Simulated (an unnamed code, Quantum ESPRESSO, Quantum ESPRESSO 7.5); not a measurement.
**From contact to tunnelling: vacuum gaps between two Na(110) faces**

Aim: how the conductance falls as the barrier grows, for vacuum gaps between two Na(110) faces.

Main program and level: Quantum ESPRESSO 7.5; plane-wave DFT, PBE, GBRV ultrasoft pseudopotentials (cross-check by the unnamed code with PAW datasets).

### Step 1. The starting structure

The cell holds 12 atoms: 12 Na. Cell: a = 4.200 Å, b = 3.637 Å, c = 37.668 Å, α = 90.0°, β = 90.0°, γ = 54.7°. It derives from Na. Regions: left lead, 6 atoms (6 Na); right lead, 6 atoms (6 Na). The structure is stacked along c, and the current runs across the ab planes.

### Step 2. Ground state, 5 Å

One periodic cell holds a stretch of lead, the junction and more lead; the atoms stay as built.

The input, j0.scf.in:

```
&control
  prefix = 'j0.scf'
  outdir = './out'
  pseudo_dir = './pseudo'
  calculation = 'scf'
  tprnfor = .true.
/
&system
  ibrav = 0
  nat = 12
  ntyp = 1
  ecutwfc = 40
  ecutrho = 200
  occupations = 'smearing'
  smearing = 'mv'
  degauss = 0.01
/
&electrons
  conv_thr = 1e-07
  mixing_beta = 0.25
  electron_maxstep = 120
  mixing_mode = 'local-TF'
/
ATOMIC_SPECIES
  Na  22.9898  na_pbe_v1.5.uspp.F.UPF
CELL_PARAMETERS angstrom
  4.20000000000000 0.00000000000000 0.00000000000000
  2.10000000000000 2.96984848098350 0.00000000000000
  0.00000000000000 0.00000000000000 37.66833329081850
ATOMIC_POSITIONS crystal
  Na  0.000000000000 0.000000000000 0.000000000000
  Na  0.500000000000 0.000000000000 0.078842046396
  Na  0.000000000000 0.000000000000 0.157684092792
  Na  0.500000000000 0.000000000000 0.236526139189
  Na  0.000000000000 0.000000000000 0.315368185585
  Na  0.500000000000 0.000000000000 0.394210231981
  Na  0.000000000000 0.000000000000 0.526947721623
  Na  0.500000000000 0.000000000000 0.605789768019
  Na  0.000000000000 0.000000000000 0.684631814415
  Na  0.500000000000 0.000000000000 0.763473860811
  Na  0.000000000000 0.000000000000 0.842315907208
  Na  0.500000000000 0.000000000000 0.921157953604
K_POINTS automatic
  7 8 1 0 0 0
```

Started as:

```console
OMP_NUM_THREADS=1 mpirun -n 4 pw.x -nk 4 -in j0.scf.in > j0.scf.out
```

What it wrote:

```text
Program PWSCF v.7.5 starts
[citation notice left out]

     Parallel version (MPI & OpenMP), running on       4 processor cores
     Number of MPI processes:                 4
     Threads/MPI process:                     1

     MPI processes distributed on     1 nodes
[...]
Current dimensions of program PWSCF are:
     Max number of different atomic species (ntypx) = 10
     Max number of k-points (npk) =  40000
     Max angular momentum in pseudopotentials (lmaxx) =  4
     Message from routine setup:
     using ibrav=0 with symmetry is DISCOURAGED, use correct ibrav instead

     K-points division:     npool     =       4
     Subspace diagonalization in iterative solution of the eigenvalue problem:
     a serial algorithm will be used

     G-vector sticks info
     --------------------
     sticks:   dense  smooth     PW     G-vecs:    dense   smooth      PW
     Sum         709     561    181               151593   108243   19835

     Using Slab Decomposition

     bravais-lattice index     =            0
     lattice parameter (alat)  =       7.9368  a.u.
     unit-cell volume          =    3170.7105 (a.u.)^3
     number of atoms/cell      =           12
     number of atomic types    =            1
     number of electrons       =       108.00
     number of Kohn-Sham states=           65
     kinetic-energy cutoff     =      40.0000  Ry
     charge density cutoff     =     200.0000  Ry
     scf convergence threshold =      1.0E-07
     mixing beta               =       0.2500
     number of iterations used =            8  local-TF  mixing
     Exchange-correlation=  SLA  PW   PBX  PBC
                           (   1   4   3   4   0   0   0)

     celldm(1)=   7.936850  celldm(2)=   0.000000  celldm(3)=   0.000000
     celldm(4)=   0.000000  celldm(5)=   0.000000  celldm(6)=   0.000000

     crystal axes: (cart. coord. in units of alat)
               a(1) = (   1.000000   0.000000   0.000000 )
               a(2) = (   0.500000   0.707107   0.000000 )
               a(3) = (   0.000000   0.000000   8.968651 )

     reciprocal axes: (cart. coord. in units 2 pi/alat)
               b(1) = (  1.000000 -0.707107  0.000000 )
               b(2) = (  0.000000  1.414214  0.000000 )
               b(3) = (  0.000000  0.000000  0.111499 )

     PseudoPot. # 1 for Na read from file:
     ./pseudo/na_pbe_v1.5.uspp.F.UPF
     Pseudo is Ultrasoft, Zval =  9.0
     Generated by new atomic code, or converted to UPF format
     Using radial grid of  819 points,  5 beta functions with:
                l(1) =   0
                l(2) =   0
                l(3) =   1
                l(4) =   1
                l(5) =   2
     Q(r) pseudized with  8 coefficients,  rinner =    1.250   1.250   1.250
                                                       1.250   1.250

     atomic species   valence    mass     pseudopotential
     Na                9.00    22.98980     Na( 1.00)

      4 Sym. Ops. (no inversion) found

   Cartesian axes

     site n.     atom                  positions (alat units)
         1        Na     tau(   1) = (   0.0000000   0.0000000   0.0000000  )
         2        Na     tau(   2) = (   0.5000000   0.0000000   0.7071068  )
         3        Na     tau(   3) = (   0.0000000   0.0000000   1.4142136  )
         4        Na     tau(   4) = (   0.5000000   0.0000000   2.1213203  )
         5        Na     tau(   5) = (   0.0000000   0.0000000   2.8284271  )
         6        Na     tau(   6) = (   0.5000000   0.0000000   3.5355339  )
         7        Na     tau(   7) = (   0.0000000   0.0000000   4.7260101  )
         8        Na     tau(   8) = (   0.5000000   0.0000000   5.4331169  )
         9        Na     tau(   9) = (   0.0000000   0.0000000   6.1402237  )
        10        Na     tau(  10) = (   0.5000000   0.0000000   6.8473304  )
        11        Na     tau(  11) = (   0.0000000   0.0000000   7.5544372  )
        12        Na     tau(  12) = (   0.5000000   0.0000000   8.2615440  )

     number of k points=    29  Marzari-Vanderbilt smearing, width (Ry)=  0.0100
                       cart. coord. in units 2pi/alat
        k(    1) = (   0.0000000   0.0000000   0.0000000), wk =   0.0357143
        k(    2) = (   0.0000000   0.1767767   0.0000000), wk =   0.0714286
        k(    3) = (   0.0000000   0.3535534   0.0000000), wk =   0.0714286
        k(    4) = (   0.0000000   0.5303301   0.0000000), wk =   0.0714286
        k(    5) = (   0.0000000  -0.7071068   0.0000000), wk =   0.0357143
        k(    6) = (   0.1428571  -0.1010153   0.0000000), wk =   0.0714286
        k(    7) = (   0.1428571   0.0757614   0.0000000), wk =   0.0714286
        k(    8) = (   0.1428571   0.2525381   0.0000000), wk =   0.0714286
        k(    9) = (   0.1428571   0.4293148   0.0000000), wk =   0.0714286
        k(   10) = (   0.1428571  -0.8081220   0.0000000), wk =   0.0714286
[...]
k(   29) = (   0.4285714  -0.4798225   0.0000000), wk =   0.0714286

     Dense  grid:   151593 G-vectors     FFT dimensions: (  36,  32, 324)

     Smooth grid:   108243 G-vectors     FFT dimensions: (  32,  27, 288)

     Estimated max dynamical RAM per process >     324.44 MB

     Estimated total dynamical RAM >       1.16 GB

     Initial potential from superposition of free atoms

     starting charge     107.9245, renormalised to     108.0000
     Starting wfcs are   60 randomized atomic wfcs +    5 random wfcs

     total cpu time spent up to now is        9.7 secs

     per-process dynamical memory:   223.3 Mb

     Self-consistent Calculation

     iteration #  1     ecut=    40.00 Ry     beta= 0.25
     Davidson diagonalization with overlap
     ethr =  1.00E-02,  avg # of iterations =  6.1

     Threshold (ethr) on eigenvalues was too large:
     Diagonalizing with lowered threshold

     Davidson diagonalization with overlap
     ethr =  1.83E-04,  avg # of iterations =  7.4

     total cpu time spent up to now is       76.8 secs

     total energy              =   -1144.13457101 Ry
     estimated scf accuracy    <       0.21276692 Ry

     iteration #  2     ecut=    40.00 Ry     beta= 0.25
[...]
total energy              =   -1144.12370309 Ry
     estimated scf accuracy    <       0.14346727 Ry

     iteration #  3     ecut=    40.00 Ry     beta= 0.25
[...]
total energy              =   -1144.12841895 Ry
     estimated scf accuracy    <       0.00145314 Ry

     iteration #  4     ecut=    40.00 Ry     beta= 0.25
[...]
total energy              =   -1144.12832731 Ry
     estimated scf accuracy    <       0.00163755 Ry

     iteration #  5     ecut=    40.00 Ry     beta= 0.25
[...]
total energy              =   -1144.12833558 Ry
     estimated scf accuracy    <       0.00019424 Ry

     iteration #  6     ecut=    40.00 Ry     beta= 0.25
[...]
total energy              =   -1144.12834107 Ry
     estimated scf accuracy    <       0.00003342 Ry

     iteration #  7     ecut=    40.00 Ry     beta= 0.25
[...]
total energy              =   -1144.12834616 Ry
     estimated scf accuracy    <       0.00000787 Ry

     iteration #  8     ecut=    40.00 Ry     beta= 0.25
[...]
total energy              =   -1144.12834685 Ry
     estimated scf accuracy    <       0.00000598 Ry

     iteration #  9     ecut=    40.00 Ry     beta= 0.25
[...]
total energy              =   -1144.12834772 Ry
     estimated scf accuracy    <       0.00000035 Ry

     iteration # 10     ecut=    40.00 Ry     beta= 0.25
[...]
End of self-consistent calculation

          k = 0.0000 0.0000 0.0000 ( 13439 PWs)   bands (ev):

   -51.8357 -51.8357 -51.6497 -51.6497 -51.6391 -51.6391 -51.6296 -51.6287
   -51.6220 -51.6220 -51.6110 -51.6110 -23.7573 -23.7571 -23.7433 -23.7433
   -23.7417 -23.7417 -23.5778 -23.5775 -23.5643 -23.5627 -23.5625 -23.5625
   -23.5624 -23.5562 -23.5562 -23.5522 -23.5521 -23.5521 -23.5461 -23.5461
   -23.5452 -23.5410 -23.5398 -23.5357 -23.5357 -23.5353 -23.5325 -23.5319
   -23.5304 -23.5303 -23.5279 -23.5279 -23.5222 -23.5222 -23.5171 -23.5171
    -1.8818  -1.7971  -1.6768  -1.4662  -1.2761  -0.9094  -0.6690  -0.1358
     0.1076   0.8534   1.0318   1.9770   2.1412   3.3554   3.5218   4.9000
     4.9744

          k = 0.0000 0.1768 0.0000 ( 13439 PWs)   bands (ev):

   -51.8354 -51.8354 -51.6495 -51.6495 -51.6388 -51.6388 -51.6294 -51.6284
   -51.6218 -51.6218 -51.6107 -51.6107 -23.7566 -23.7564 -23.7462 -23.7462
   -23.7452 -23.7451 -23.5767 -23.5765 -23.5644 -23.5644 -23.5633 -23.5620
   -23.5616 -23.5607 -23.5607 -23.5540 -23.5540 -23.5516 -23.5507 -23.5507
   -23.5472 -23.5419 -23.5417 -23.5397 -23.5393 -23.5352 -23.5344 -23.5337
   -23.5324 -23.5323 -23.5299 -23.5299 -23.5241 -23.5241 -23.5216 -23.5216
    -1.6072  -1.5229  -1.4031  -1.1936  -1.0043  -0.6394  -0.3999   0.1309
     0.3731   1.1160   1.2919   2.2244   2.4049   3.6076   3.7773   5.1420
     5.2182

          k = 0.0000 0.3536 0.0000 ( 13453 PWs)   bands (ev):

   -51.8348 -51.8348 -51.6488 -51.6488 -51.6382 -51.6382 -51.6287 -51.6278
   -51.6212 -51.6212 -51.6101 -51.6101 -23.7570 -23.7570 -23.7548 -23.7547
   -23.7497 -23.7497 -23.5741 -23.5740 -23.5719 -23.5719 -23.5691 -23.5691
   -23.5618 -23.5618 -23.5604 -23.5598 -23.5596 -23.5586 -23.5586 -23.5528
   -23.5521 -23.5520 -23.5477 -23.5463 -23.5430 -23.5430 -23.5392 -23.5389
   -23.5381 -23.5346 -23.5324 -23.5323 -23.5290 -23.5289 -23.5286 -23.5286
    -0.7918  -0.7087  -0.5905  -0.3841  -0.1971   0.1627   0.3996   0.9230
     1.1624   1.8953   2.0663   2.9675   3.1807   4.3503   4.5229   5.8376
     5.9161

          k = 0.0000 0.5303 0.0000 ( 13570 PWs)   bands (ev):

   -51.8342 -51.8341 -51.6482 -51.6482 -51.6375 -51.6375 -51.6280 -51.6272
   -51.6205 -51.6205 -51.6095 -51.6094 -23.7677 -23.7677 -23.7542 -23.7542
   -23.7531 -23.7530 -23.5828 -23.5828 -23.5737 -23.5737 -23.5726 -23.5726
   -23.5715 -23.5715 -23.5646 -23.5632 -23.5632 -23.5608 -23.5580 -23.5579
   -23.5573 -23.5568 -23.5534 -23.5533 -23.5508 -23.5474 -23.5433 -23.5431
   -23.5431 -23.5425 -23.5384 -23.5343 -23.5331 -23.5331 -23.5280 -23.5280
     0.5398   0.6209   0.7368   0.9379   1.1215   1.4720   1.7059   2.2148
     2.4524   3.1636   3.3345   4.2068   4.4106   4.6905   4.7664   4.8760
     5.0612

          k = 0.0000-0.7071 0.0000 ( 13568 PWs)   bands (ev):

   -51.8339 -51.8339 -51.6479 -51.6479 -51.6373 -51.6373 -51.6277 -51.6269
   -51.6203 -51.6203 -51.6092 -51.6092 -23.7722 -23.7721 -23.7561 -23.7560
   -23.7523 -23.7523 -23.5873 -23.5873 -23.5770 -23.5770 -23.5756 -23.5756
   -23.5704 -23.5704 -23.5695 -23.5651 -23.5651 -23.5650 -23.5588 -23.5580
   -23.5576 -23.5570 -23.5570 -23.5558 -23.5527 -23.5476 -23.5476 -23.5468
   -23.5452 -23.5444 -23.5381 -23.5350 -23.5350 -23.5342 -23.5276 -23.5276
     2.1513   2.2258   2.3345   2.5194   2.6153   2.6961   2.6991   2.8180
     3.0206   3.0243   3.2073   3.2569   3.5611   3.7284   3.7797   3.9903
     4.2806

          k = 0.1429-0.1010 0.0000 ( 13466 PWs)   bands (ev):

   -51.8355 -51.8355 -51.6495 -51.6495 -51.6389 -51.6389 -51.6294 -51.6285
   -51.6219 -51.6219 -51.6108 -51.6108 -23.7567 -23.7566 -23.7474 -23.7474
   -23.7426 -23.7426 -23.5765 -23.5764 -23.5667 -23.5664 -23.5624 -23.5619
   -23.5619 -23.5582 -23.5581 -23.5554 -23.5554 -23.5535 -23.5480 -23.5480
   -23.5459 -23.5456 -23.5386 -23.5382 -23.5373 -23.5372 -23.5349 -23.5338
   -23.5302 -23.5302 -23.5296 -23.5296 -23.5251 -23.5251 -23.5189 -23.5189
    -1.6128  -1.5285  -1.4087  -1.1992  -1.0099  -0.6449  -0.4054   0.1253
     0.3676   1.1103   1.2862   2.2190   2.3974   3.5982   3.7659   5.1241
     5.1998

[...]
the Fermi energy is     1.3990 ev

!    total energy              =   -1144.12834865 Ry
     estimated scf accuracy    <       0.00000005 Ry
     smearing contrib. (-TS)   =       0.00005161 Ry
     internal energy E=F+TS    =   -1144.12840025 Ry

     The total energy is F=E-TS. E is the sum of the following terms:
     one-electron contribution =   -1188.55209609 Ry
     hartree contribution      =     597.87608948 Ry
     xc contribution           =    -171.69443827 Ry
     ewald contribution        =    -381.75795538 Ry

     convergence has been achieved in  10 iterations

     Forces acting on atoms (cartesian axes, Ry/au):

     atom    1 type  1   force =     0.00000000    0.00000000   -0.00061623
     atom    2 type  1   force =     0.00000000    0.00000000    0.00006171
     atom    3 type  1   force =     0.00000000    0.00000000    0.00007160
     atom    4 type  1   force =     0.00000000    0.00000000    0.00015849
     atom    5 type  1   force =     0.00000000    0.00000000    0.00024121
     atom    6 type  1   force =     0.00000000    0.00000000    0.00392723
     atom    7 type  1   force =     0.00000000    0.00000000   -0.00392622
     atom    8 type  1   force =     0.00000000    0.00000000   -0.00024140
     atom    9 type  1   force =     0.00000000    0.00000000   -0.00015830
     atom   10 type  1   force =     0.00000000    0.00000000   -0.00007223
     atom   11 type  1   force =     0.00000000    0.00000000   -0.00006097
     atom   12 type  1   force =     0.00000000    0.00000000    0.00061513

     Total force =     0.005637     Total SCF correction =     0.000479

[...]
=------------------------------------------------------------------------------=
   JOB DONE.
=------------------------------------------------------------------------------=
```

The job ended after 5.4 min (4 MPI ranks of Arm Neoverse N1, shared host; peak memory 1.4 GiB).

Numbers from this step:

| Quantity | Value |
| --- | --- |
| free energy | -15566.6592 eV |
| Fermi energy | 1.399 eV |

The run needed 10 iterations to bring the estimated error under 1e-07 Ry; the largest force on any atom, held or free, is 0.10 eV/Å.

(Continued in part 2 of 5.)

[Logs are printed without paths, hosts, clocks, repeated set-up lines and the standing remarks that a program may print on its own settings, such as how far it seeks lower states.]

[Hosts, paths, dates, database ids (printed as entryN), source tags and the programs' standing remarks are cut or masked in the printed files.]

[Maps of the electrostatic potential energy from the unnamed code leave out the sawtooth potential of an applied field or a dipole correction, so their vacuum need not be flat; planar profiles and work functions include it.]
